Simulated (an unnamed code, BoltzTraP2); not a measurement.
**Carriers in BeTe2Pb (invented, CuAu-ordered zincblende type)**

Aim: where do the bands of BeTe2Pb (invented, CuAu-ordered zincblende type) have their extrema, how heavy are electrons and holes, and what Seebeck coefficient follows?

Calculated with the unnamed code; DFT PBEsol, scalar-relativistic, plane waves, PAW.

**1. The starting structure**

The structure is tetragonal, space group P-4m2 (No. 115). Conventional cell: a = 4.278 Å, b = 4.278 Å, c = 6.051 Å, α = 90.00°, β = 90.00°, γ = 90.00°. Nearest to Be lie 4 Te at 2.62 Å. Pb has 4 Te at 2.62 Å nearest. Te has 2 Be at 2.62 Å and 2 Pb at 2.62 Å nearest. Farther neighbours and most contacts between anions are not listed.

**2. A first look on a coarse mesh**

A cheap first run: it tells metal from semiconductor and sets the mesh and the occupations of what follows.

File input.yaml:

```yaml
crystal:
  lattice:
    - [4.27844, 0.0, 0.0]
    - [0.0, 4.27844, 0.0]
    - [0.0, 0.0, 6.05063]
  atoms:
    - { symbol: Be, position: [0.0, 0.0, 0.0] }
    - { symbol: Pb, position: [0.5, 0.5, 0.5] }
    - { symbol: Te, position: [0.0, 0.5, 0.25] }
    - { symbol: Te, position: [0.5, 0.0, 0.75] }
kpoints:
  mp_grid: { grid: [4, 4, 4] }
hamiltonian:
  xc: pbesol
scf:
  occupations: { method: gaussian, width: 0.1 }
output:
  forces: true
  stress: true
  eigenvalues: true
```

Started as:

```bash
$ dft run input.yaml --threads 2 --pin off --max-ram 5120MiB --backend cpu --events-out ev --progress --plain --runs-dir out
```

Numbers of over 12 decimals in the logs are rounded to 6 here.

What it wrote:

```text
Engine: dft, x86_64-unknown-linux-gnu
Pseudopotentials: kind: paw
Pseudopotential: Be, paw, valence charge 2, recommended cutoff 420 eV (normal), Be.paw
Pseudopotential: Pb, paw, valence charge 14, recommended cutoff 420 eV (normal), Pb.paw
Pseudopotential: Te, paw, valence charge 16, recommended cutoff 420 eV (normal), Te.paw
Functional definition: PBEsol
  exchange = pbesol_x
  correlation = pbesol_c
Crystal: 4 atoms, lattice volume = 110.757 Å³
Basis set: ecut = 420 eV, 2173 PW (Γ), exchange–correlation on 60×60×90 points (8 copies of the dense FFT grid, shifted against one another)
Bands: 29, of which v1, the nominal top of the filled ones, is band 24 counted from 1 (23 counted from 0)
Symmetry: 8 space group operations
Space group: P-4m2 (ITA 115), of the structure as read, at distance tolerance 4.8e-5 Å
k-points: 18 of 64 (time reversal used)
Non-local potential: Be, projectors of the file, l = 0: 2, l = 1: 2, l = 2: 1
Non-local potential: Pb, projectors of the file, l = 0: 2, l = 1: 2, l = 2: 2, l = 3: 2
Non-local potential: Te, projectors of the file, l = 0: 2, l = 1: 2, l = 2: 2, l = 3: 2
PAW form: soft (Blöchl's): semilocal exchange-correlation on the pseudo side does not see the compensation charge
PAW frozen core: Be, regenerated for the run's functional, and the local potential with it (the file was generated under x = pbe(κ = 0.804, μ = 0.219515), c = pbe(β = 0.066725))
PAW frozen core: Pb, regenerated for the run's functional, and the local potential with it (the file was generated under x = pbe(κ = 0.804, μ = 0.219515), c = pbe(β = 0.066725))
PAW frozen core: Te, regenerated for the run's functional, and the local potential with it (the file was generated under x = pbe(κ = 0.804, μ = 0.219515), c = pbe(β = 0.066725))
PAW one-centre angular grid: Be, 110 points (default); XC on 64 Gauss nodes
PAW one-centre angular grid: Pb, 590 points (default); XC on 64 Gauss nodes
PAW one-centre angular grid: Te, 590 points (default); XC on 64 Gauss nodes
Initial density: superposition of atomic densities (neutral atoms: chi_scale 0, normalization atom), corrected by the library's trained network
Initial wavefunctions: pseudopotential atomic-orbital guess
Functional: x = pbesol(κ = 0.804, μ = 0.123457), c = pbesol(β = 0.046)
SCF iter   1: F=—  HF=-25645.522186 eV  |F-HF|=—  |Δ(HF+E_count)|=         —  Δρ=4.73e-3  dr2=8.16e-2  ethr=1.77e-3  ⟨swp⟩=7.6  Hψ=2609  notcnv=0
preconditioner: auto → LDOS  [metal: Δε(μ)=0.052 eV  Ē_g=12.981 eV  σ=0.100 eV  W_gap=0.27  n_scr=28 (ndim 8)  ℏωp=18.7 eV  f_vac=0.025  D(μ)=2.21/eV (n_scr^D=14)  β→1.0]
SCF iter   2: F=—  HF=-25645.506328 eV  |F-HF|=—  |Δ(HF+E_count)|=   1.59e-2  Δρ=1.87e-3  dr2=4.27e-3  ethr=1.70e-4  ⟨swp⟩=2.2  Hψ=823  notcnv=0  defer=13
SCF iter   3: F=—  HF=-25645.505354 eV  |F-HF|=—  |Δ(HF+E_count)|=   9.74e-4  Δρ=7.63e-4  dr2=6.53e-4  ethr=8.89e-6  ⟨swp⟩=2.4  Hψ=769  notcnv=0  defer=13
SCF iter   4: F=—  HF=-25645.505330 eV  |F-HF|=—  |Δ(HF+E_count)|=   2.39e-5  Δρ=3.89e-4  dr2=2.40e-4  ethr=1.36e-6  ⟨swp⟩=2.0  Hψ=946  notcnv=0  defer=13
SCF iter   5: F=—  HF=-25645.505222 eV  |F-HF|=—  |Δ(HF+E_count)|=   1.08e-4  Δρ=9.35e-5  dr2=1.41e-5  ethr=5.00e-7  ⟨swp⟩=2.0  Hψ=946  notcnv=0  defer=13
SCF iter   6: F=—  HF=-25645.505164 eV  |F-HF|=—  |Δ(HF+E_count)|=   5.78e-5  Δρ=3.54e-5  dr2=1.13e-6  ethr=2.94e-8  ⟨swp⟩=2.1  Hψ=950  notcnv=0  defer=13
SCF iter   7: F=-25645.505164 eV  HF=-25645.505164 eV  |F-HF|=7.73e-9  |Δ(HF+E_count)|=   2.11e-7  Δρ=5.50e-6  dr2=4.73e-8  ethr=2.08e-10  ⟨swp⟩=9.7  Hψ=3047  notcnv=0
SCF 1 converged in 7 iterations: F = -25645.505164 eV  dr2 = 4.73e-8
  greatest PAW one-centre occupation: 0.999 electrons in one spin orbital (limit 2), on the Te atom at site 2 (counted from 0), in its partial waves of l = 2
SCF converged after 7 iterations
Free energy (F): -25645.505164 eV
Harris-Foulkes:  -25645.505164 eV  (|F-HF|=7.73e-9)
Internal energy: -25645.492973 eV  (E = F + TS)
E sigma→0 (E₀):  -25645.499068 eV
Entropy (-TS):   -0.012191 eV (-3.048 meV/atom)
Fermi energy:    9.758455 eV
--- Per-component energies (eV) ---
  E_band       = -593.729576
  E_kinetic    = 680.923893
  E_local      = -4295.634673  (includes V_loc(G=0)·N_el)
  E_nonlocal   = -258.370810
  E_hartree    = 2372.007314
  E_xc         = -489.134856
  E_vxc        = -366.785475  (∫ρ·V_xc dr)
  E_paw        = -19482.727635  (= ΣΔE_a)
  E_vpaw       = -1097.869251  (= ΣTr[D̂ρ^β])
  E_aug_tail   = -0.000345  (compensation charges beyond the density's cutoff)
  E_ewald      = -4173.377140
  E_core_change = 0.821278  (= ΣΔE_core)
  E_smearing   = -0.012191  (= −TS)
  E_closure    = 0.000000  (closes the sum)
  Σ components = -25645.505164   (vs F -25645.505164, Δ=0.00e0)
--- Forces (eV/Å), atoms counted from 1 ---
  atom   1  Be    -0.00000000     0.00000000     0.00000000
  atom   2  Pb     0.00000000     0.00000000     0.00000000
  atom   3  Te    -0.00000000     0.00000000    -5.10340069
  atom   4  Te    -0.00000000     0.00000000     5.10340069
  max |Σ_I F_I| component: 1.78e-15 eV/Å
--- Stress (GPa, compression-positive) ---
       16.140847       0.000000      -0.000000
        0.000000      16.140847       0.000000
       -0.000000       0.000000      14.959380
  P = ⅓ Tr σ = 15.7470 GPa (157.470 kbar)
--- Band table (eV; the first three rows and the last of 18) ---
  k-point 0: bands = [... 20 lower, 7.3652, 7.3776, 7.3792, 7.3792, 9.2526, 10.0096, 10.9727, 10.9727, ... 1 higher]
  k-point 1: bands = [... 20 lower, 5.7990, 6.8779, 6.8779, 8.5407, 9.4685, 10.4638, 10.8120, 11.7636, ... 1 higher]
  k-point 2: bands = [... 20 lower, 5.3381, 6.3327, 6.3327, 8.9116, 9.5754, 10.5097, 11.3621, 13.2542, ... 1 higher]
  k-point 17: bands = [... 20 lower, 4.4931, 4.4931, 4.6990, 10.9212, 12.1818, 12.1818, 12.4618, 12.4618, ... 1 higher]
```

Elapsed: 0.95 s, on 2 threads of AMD EPYC 9R45, shared host; peak memory 0.42 GiB.

Reading the cycles: dr2 is the Hartree energy of the density residual (eV), the measure of convergence; HF is the Harris–Foulkes estimate of the energy, which meets the free energy F at convergence.

This step gave:

```
free energy                  : -25645.5052 eV
energy at zero smearing      : -25645.4991 eV
smearing term TS             : 0.01219 eV
pressure                     : 15.75 GPa
energy per atom              : -6411.3748 eV
volume per atom              : 27.69 Å³
gap on the ground-state mesh : 0 eV
```

Force by atom:

```tsv
atom	x (eV/Å)	y (eV/Å)	z (eV/Å)	size
Be1	0.00	0.00	0.00	0.00
Pb2	0.00	0.00	0.00	0.00
Te3	0.00	0.00	-5.10	5.10
Te4	0.00	0.00	5.10	5.10
```

The cell starts compressed (15.7 GPa), and the mesh shows no gap.

**3. Rough relaxation**

The start is far from rest, so a rough relaxation on the coarse mesh comes first.

Edit input.yaml of step 2 so:

```diff
@@ -11,3 +11,3 @@
 kpoints:
-  mp_grid: { grid: [4, 4, 4] }
+  mp_grid: { grid: [6, 6, 4] }
 hamiltonian:
@@ -20 +20,6 @@
   eigenvalues: true
+relax:
+  adjacent_minimum: "off"
+  f_tol: 0.05
+  max_steps: 80
+  cell: { stress_tol: 0.5 }
```

What it wrote:

```text
[...]
Crystal: 4 atoms, lattice volume = 110.757 Å³
Basis set: ecut = 420 eV, 2173 PW (Γ), exchange–correlation on 60×60×90 points (8 copies of the dense FFT grid, shifted against one another)
Bands: 29, of which v1, the nominal top of the filled ones, is band 24 counted from 1 (23 counted from 0)
Symmetry: 8 space group operations
[...]
k-points: 30 of 144 (time reversal used)
[...]
SCF iter   1: F=—  HF=-25645.467753 eV  |F-HF|=—  |Δ(HF+E_count)|=         —  Δρ=4.91e-3  dr2=7.79e-2  ethr=1.77e-3  ⟨swp⟩=7.4  Hψ=4312  notcnv=0
[...]
SCF iter   7: F=-25645.452880 eV  HF=-25645.452880 eV  |F-HF|=1.78e-8  |Δ(HF+E_count)|=   7.68e-8  Δρ=4.10e-6  dr2=2.98e-8  ethr=2.08e-10  ⟨swp⟩=10.5  Hψ=4355  notcnv=0
SCF 1 converged in 7 iterations: F = -25645.452880 eV  dr2 = 2.98e-8
[...]
relax step   1: F+E_penalty+E_count = -25645.45288005 eV  Δ(F+E_penalty+E_count) = +0.000e0 eV  max|allowed force component| = 5.195e0 eV/Å  Δτ_max = 0.0000 Å  P = +16.690 GPa  Ω = 110.757 Å³  (7 SCF iters, dr2 threshold 1.00e-7 eV, accepted)
Crystal: 4 atoms, lattice volume = 117.081 Å³
Basis set: ecut = 420 eV, 2301 PW (Γ), exchange–correlation on 60×60×90 points (8 copies of the dense FFT grid, shifted against one another)
[...]
iter 1 solved again at ethr=1.75e-4 eV; its pass at ethr=3.10e-3 eV (dr2=8.39e-2 eV) is discarded
[...]
SCF iter   6: F=-25647.513521 eV  HF=-25647.513521 eV  |F-HF|=8.47e-8  |Δ(HF+E_count)|=   2.19e-6  Δρ=7.74e-6  dr2=1.12e-7  ethr=8.33e-10  ⟨swp⟩=7.8  Hψ=4031  notcnv=0
SCF 2 converged in 6 iterations: F = -25647.513521 eV  dr2 = 1.12e-7
[...]
relax step   2: F+E_penalty+E_count = -25647.51352070 eV  Δ(F+E_penalty+E_count) = -2.061e0 eV  max|allowed force component| = 2.811e0 eV/Å  Δτ_max = 0.1977 Å  P = +8.279 GPa  Ω = 117.081 Å³  energy of the carried Pulay correction = -9.966e-4 eV  (6 SCF iters, dr2 threshold 4.00e-7 eV, accepted)
Crystal: 4 atoms, lattice volume = 122.104 Å³
Basis set: ecut = 420 eV, 2381 PW (Γ), exchange–correlation on 60×60×90 points (8 copies of the dense FFT grid, shifted against one another)
[...]
SCF iter   8: F=-25648.470421 eV  HF=-25648.470421 eV  |F-HF|=7.28e-8  |Δ(HF+E_count)|=   3.15e-7  Δρ=6.18e-6  dr2=1.21e-7  ethr=8.33e-10  ⟨swp⟩=6.8  Hψ=3768  notcnv=0
SCF 3 converged in 8 iterations: F = -25648.470421 eV  dr2 = 1.21e-7
[...]
relax step   3: F+E_penalty+E_count = -25648.47042147 eV  Δ(F+E_penalty+E_count) = -9.569e-1 eV  max|allowed force component| = 6.413e-1 eV/Å  Δτ_max = 0.1948 Å  P = +3.188 GPa  Ω = 122.104 Å³  energy of the carried Pulay correction = -1.750e-3 eV  (8 SCF iters, dr2 threshold 4.00e-7 eV, accepted)
[...]
relax step   4: F+E_penalty+E_count = -25648.63828496 eV  Δ(F+E_penalty+E_count) = -1.679e-1 eV  max|allowed force component| = 3.591e-2 eV/Å  Δτ_max = 0.0509 Å  P = +0.622 GPa  Ω = 127.244 Å³  energy of the carried Pulay correction = -2.488e-3 eV  (6 SCF iters, dr2 threshold 4.00e-7 eV, accepted)
[...]
relax step   5: F+E_penalty+E_count = -25648.67117690 eV  Δ(F+E_penalty+E_count) = -3.289e-2 eV  max|allowed force component| = 9.218e-2 eV/Å  Δτ_max = 0.0058 Å  P = -0.468 GPa  Ω = 129.704 Å³  energy of the carried Pulay correction = -2.830e-3 eV  (6 SCF iters, dr2 threshold 4.00e-7 eV, accepted)
[...]
relax step   6: F+E_penalty+E_count = -25648.68330612 eV  Δ(F+E_penalty+E_count) = -1.213e-2 eV  max|allowed force component| = 1.591e-1 eV/Å  Δτ_max = 0.0006 Å  P = -0.428 GPa  Ω = 128.466 Å³  energy of the carried Pulay correction = -2.658e-3 eV  (6 SCF iters, dr2 threshold 4.00e-7 eV, accepted)
[...]
relax step   7: F+E_penalty+E_count = -25648.68786528 eV  Δ(F+E_penalty+E_count) = -4.559e-3 eV  max|allowed force component| = 1.016e-1 eV/Å  Δτ_max = 0.0279 Å  P = +0.059 GPa  Ω = 126.810 Å³  energy of the carried Pulay correction = -2.427e-3 eV  (6 SCF iters, dr2 threshold 4.00e-7 eV, accepted)
[...]
relax step   8: F+E_penalty+E_count = -25648.68907490 eV  Δ(F+E_penalty+E_count) = -1.210e-3 eV  max|allowed force component| = 3.599e-4 eV/Å  Δτ_max = 0.0103 Å  P = +0.017 GPa  Ω = 126.835 Å³  energy of the carried Pulay correction = -2.430e-3 eV  (5 SCF iters, dr2 threshold 4.00e-7 eV, accepted)
Basis set: ecut = 420 eV, 2479 PW (Γ), exchange–correlation on 60×60×96 points (8 copies of the dense FFT grid, shifted against one another)
[...]
SCF iter   6: F=-25648.698048 eV  HF=-25648.698048 eV  |F-HF|=6.18e-11  |Δ(HF+E_count)|=  9.17e-10  Δρ=3.59e-7  dr2=7.31e-10  ethr=8.33e-12  ⟨swp⟩=4.0  Hψ=2704  notcnv=0
SCF 9 converged in 6 iterations: F = -25648.698048 eV  dr2 = 7.31e-10
relax step   9: F+E_penalty+E_count = -25648.69804789 eV  Δ(F+E_penalty+E_count) = -8.973e-3 eV  max|allowed force component| = 5.711e-4 eV/Å  Δτ_max = 0.0000 Å  P = +0.150 GPa  Ω = 126.835 Å³  stress off target by 3.81e-1 GPa  SCF on the basis re-selected at this cell (its energy is not comparable with the rows above)  (6 SCF iters)
basis re-selected at this cell: Δ(F+E_penalty+E_count) = -8.973e-3 eV, ΔP = +0.133 GPa vs the last step (what re-selecting the basis moved, of the pressure what is left beyond the Pulay correction that the steps carried, after the strain that the cell walked since its last selection, with what the two solves' SCF thresholds leave and, on support functions, any second-order correction that the steps lacked; it is no measure of the basis error at this ecutwfc). The dense FFT grid was sized anew with the basis: this SCF ran on 30×30×48 points, the steps before it on 30×30×45, so part of this shift can come from that change (see relax.cell in the input reference). [rest of the remark cut]
SCF converged after 6 iterations
Free energy (F): -25648.698048 eV
[...]
Internal energy: -25648.696534 eV  (E = F + TS)
E sigma→0 (E₀):  -25648.697291 eV
Entropy (-TS):   -0.001514 eV (-0.378 meV/atom)
Fermi energy:    7.228499 eV
[...]
--- Forces (eV/Å), atoms counted from 1 ---
  atom   1  Be    -0.00000000     0.00000000    -0.00000000
  atom   2  Pb    -0.00000000     0.00000000     0.00000000
  atom   3  Te    -0.00000000     0.00000000     0.00057107
  atom   4  Te    -0.00000000     0.00000000    -0.00057107
  max |Σ_I F_I| component: 2.11e-16 eV/Å
--- Stress (GPa, compression-positive) ---
        0.034332       0.000000       0.000000
        0.000000       0.034332       0.000000
        0.000000       0.000000       0.380510
  P = ⅓ Tr σ = 0.1497 GPa (1.497 kbar)
--- Band table (eV; the first three rows and the last of 30) ---
  k-point 0: bands = [... 20 lower, 4.9659, 5.0354, 6.4278, 6.4278, 8.8114, 9.0728, 9.0728, 9.0861, ... 1 higher]
  k-point 1: bands = [... 20 lower, 4.2836, 6.1128, 6.1128, 6.3380, 8.9273, 9.2194, 9.3650, 9.5952, ... 1 higher]
  k-point 2: bands = [... 20 lower, 4.3968, 5.8223, 5.8223, 7.0444, 8.8102, 9.1523, 9.4564, 10.2026, ... 1 higher]
  k-point 29: bands = [... 20 lower, 3.6000, 3.6000, 3.7736, 6.8994, 8.4892, 8.4892, 9.5575, 10.7290, ... 1 higher]
--- Relaxed structure (8 steps of the walk, 8 accepted, 1 SCFs on fresh bases) ---
  F+E_penalty+E_count = -25648.69804789 eV   max|allowed force component| = 5.711e-4 eV/Å   (the final SCF, on the basis selected at the relaxed cell)
  cell:  # Å, volume = 126.8355 Å³
    - [4.236452, 0, 0]
    - [0, 4.236452, 0.0]
    - [0, 0.0, 7.067016]
  atoms:
    - { symbol: Be, position: [0, 0, 0.0] }
    - { symbol: Pb, position: [0.5, 0.5, 0.500000] }
    - { symbol: Te, position: [0, 0.5, 0.180493] }
    - { symbol: Te, position: [0.5, 0, 0.819507] }
```

Run time: 13 s. Hardware: 2 threads; peak memory 0.49 GiB; 26 s of CPU time.

The steps of the relaxation:

```tsv
step	energy less that of the first step (eV)	largest force component (eV/Å)	pressure (GPa)	volume (Å³)
1	0.0000	5.1948	16.69	110.76
2	-2.0606	2.8109	8.28	117.08
3	-3.0175	0.6413	3.19	122.10
4	-3.1854	0.0359	0.62	127.24
5	-3.2183	0.0922	-0.47	129.70
6	-3.2304	0.1591	-0.43	128.47
7	-3.2350	0.1016	0.06	126.81
8	-3.2362	0.0004	0.02	126.84
9*	-3.2452	0.0006	0.15	126.84
```

Relaxation steps marked * repeat the geometry before them on a plane-wave basis chosen anew for their cell, so energy and pressure can jump there.

Forces are held to the 8 operations that the run works with; a distortion that breaks them can't arise in this run.

```tsv
cell as run	before	after	change
a (Å)	4.278	4.236	-1.0 %
b (Å)	4.278	4.236	-1.0 %
c (Å)	6.051	7.067	+16.8 %
volume (Å³/atom)	27.69	31.71	+14.5 %
```

The atoms that moved most (Å, as changes of fractional coordinates times the final cell):

```tsv
atom	dx	dy	dz	length
Te4	0.000	0.000	0.491	0.491
Te3	0.000	0.000	-0.491	0.491
```

The relaxed structure:

```xyz
4
Lattice="4.2365 0.0000 0.0000 0.0000 4.2365 0.0000 0.0000 0.0000 7.0670" Properties=species:S:1:pos:R:3 pbc="T T T"
Be    0.0000    0.0000    0.0000
Pb    2.1182    2.1182    3.5335
Te    0.0000    2.1182    1.2755
Te    2.1182    0.0000    5.7915
```

This step gave:

- free energy: -25648.6980 eV
- energy at zero smearing: -25648.6973 eV
- smearing term TS: 0.001514 eV
- pressure: 0.1497 GPa
- energy per atom: -6412.1743 eV
- volume per atom: 31.71 Å³
- VBM k: 0, -0.5, 0
- CBM k: -0.5, -0.5, 0
- gap on the ground-state mesh: 0.05932 eV
- direct gap on the ground-state mesh: 1.279 eV

The relaxation ends with a largest force component of 5.7e-4 eV/Å and a pressure of 0.15 GPa.

(Part 1 of 3 ends here.)

[Launcher and loader lines and one remark on files are left out of these logs.]

[Logs are printed without paths, hosts, clocks, repeated set-up lines and the standing remarks that a program may print on its own settings, such as how far it seeks lower states.]

[Hosts, paths, dates, database ids (printed as entryN), source tags and the programs' standing remarks are cut or masked in the printed files.]
